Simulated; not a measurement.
## SnSe2 monolayer (2H), mode at Γ of 85.3i cm⁻¹, pattern of space group no. 5: energy from the parent against largest atomic shift, fitted and tested on a withheld row

System: SnSe2 monolayer (2H), mode at Γ of 85.3i cm⁻¹, pattern of space group no. 5, 1 Sn and 2 Se in the cell. Cell as run: a = 3.794, b = 3.794, c = 30.460 Å, angles 90.0, 90.0, 120.0°, 3 atoms. From the study “SnSe2 monolayer (2H): a soft mode frozen in”.

Method: DFT PBE, scalar-relativistic, plane waves, PAW; PAW set soft_1. Settings shared by all rows: cutoff 420 eV. Each path keeps the symmetry of its pattern, so a lower phase may lie along a pattern not tried. In a sheet or slab the interpolated bending branch near Γ is rough, since the rotational sum rule isn't imposed. Spin-orbit coupling is left out, which can matter for the heavy elements here. A phonon run warned that its eigensolver left some bands unconverged in a pass. The starting cell was built on a prototype and not taken from a measurement.

Results; the value marked ? is withheld:

```csv
largest atomic shift (Å),energy from the parent (meV/atom)
0,0.00
0.04,-1.14
0.08,-4.44
0.14,-12.44
0.22,?
0.32,-35.69
0.45,-28.25
0.6,23.31
```

Q: Fit the rows given and predict the energy from the parent at largest atomic shift = 0.22 Å.

**Law.** Measured from the parent, where it is zero, the energy is expanded in even powers of the amplitude, as for a mode whose two signs are alike. In symbols, E = c2 u² + c4 u⁴ + c6 u⁶, with energy from the parent in meV/atom.

**Fit.** Least squares on 6 rows gives c2 = -643.714, c4 = 3172.88 and c6 = -3347.54.

```csv
largest atomic shift (Å),computed,fit,computed − fit
0.04,-1.14,-1.022,-0.118
0.08,-4.44,-3.991,-0.449
0.14,-12.44,-11.423,-1.017
0.32,-35.69,-36.241,0.551
0.45,-28.25,-28.041,-0.209
0.6,23.31,23.285,0.025
```

The quadratic term is negative, so the parent is unstable along this mode; the fit's minimum lies at u = 0.356 Å, 37.4 meV/atom down.

**Prediction.** At largest atomic shift = 0.22 Å the law predicts -24.103 meV/atom. The computed value is -25.02 meV/atom, 0.917 below the prediction (3.8 % of it). The row lies between fitted rows, so this is an interpolation. The miss is 1.8 times the rms residual of the fit, 0.516.

Measured cost of this study's runs, whether or not they are used above (PBE, SnSe2, 3 atoms, cutoff 420 eV), all on 4 threads of Arm Neoverse V1, shared host:

| run | k-mesh | q-mesh | runs | wall time |
| --- | --- | --- | --- | --- |
| SCF | 6×6×1 | – | 1 | 2.8 s |
| cell relaxation | 6×6×1 | – | 1 | 15 s |
| cell relaxation | 12×12×1 | – | 3 | 28 s to 3.2 min each |
| SCF | 12×12×1 | – | 18 | 5.9 to 40 s each |
| DFPT phonons | 12×12×1 | – | 1 | 1.7 min |
| DFPT phonons | 12×12×1 | 3×3×1 | 1 | 7.5 min |
| cell relaxation | 9×9×1 | – | 1 | 12 s |
| DFPT phonons and Raman tensors | 9×9×1 | – | 1 | 22 min |

[Logs are printed without paths, hosts, clocks, repeated set-up lines and the standing remarks that a program may print on its own settings, such as how far it seeks lower states.]

[Hosts, paths, dates, database ids (printed as entryN), source tags and the programs' standing remarks are cut or masked in the printed files.]
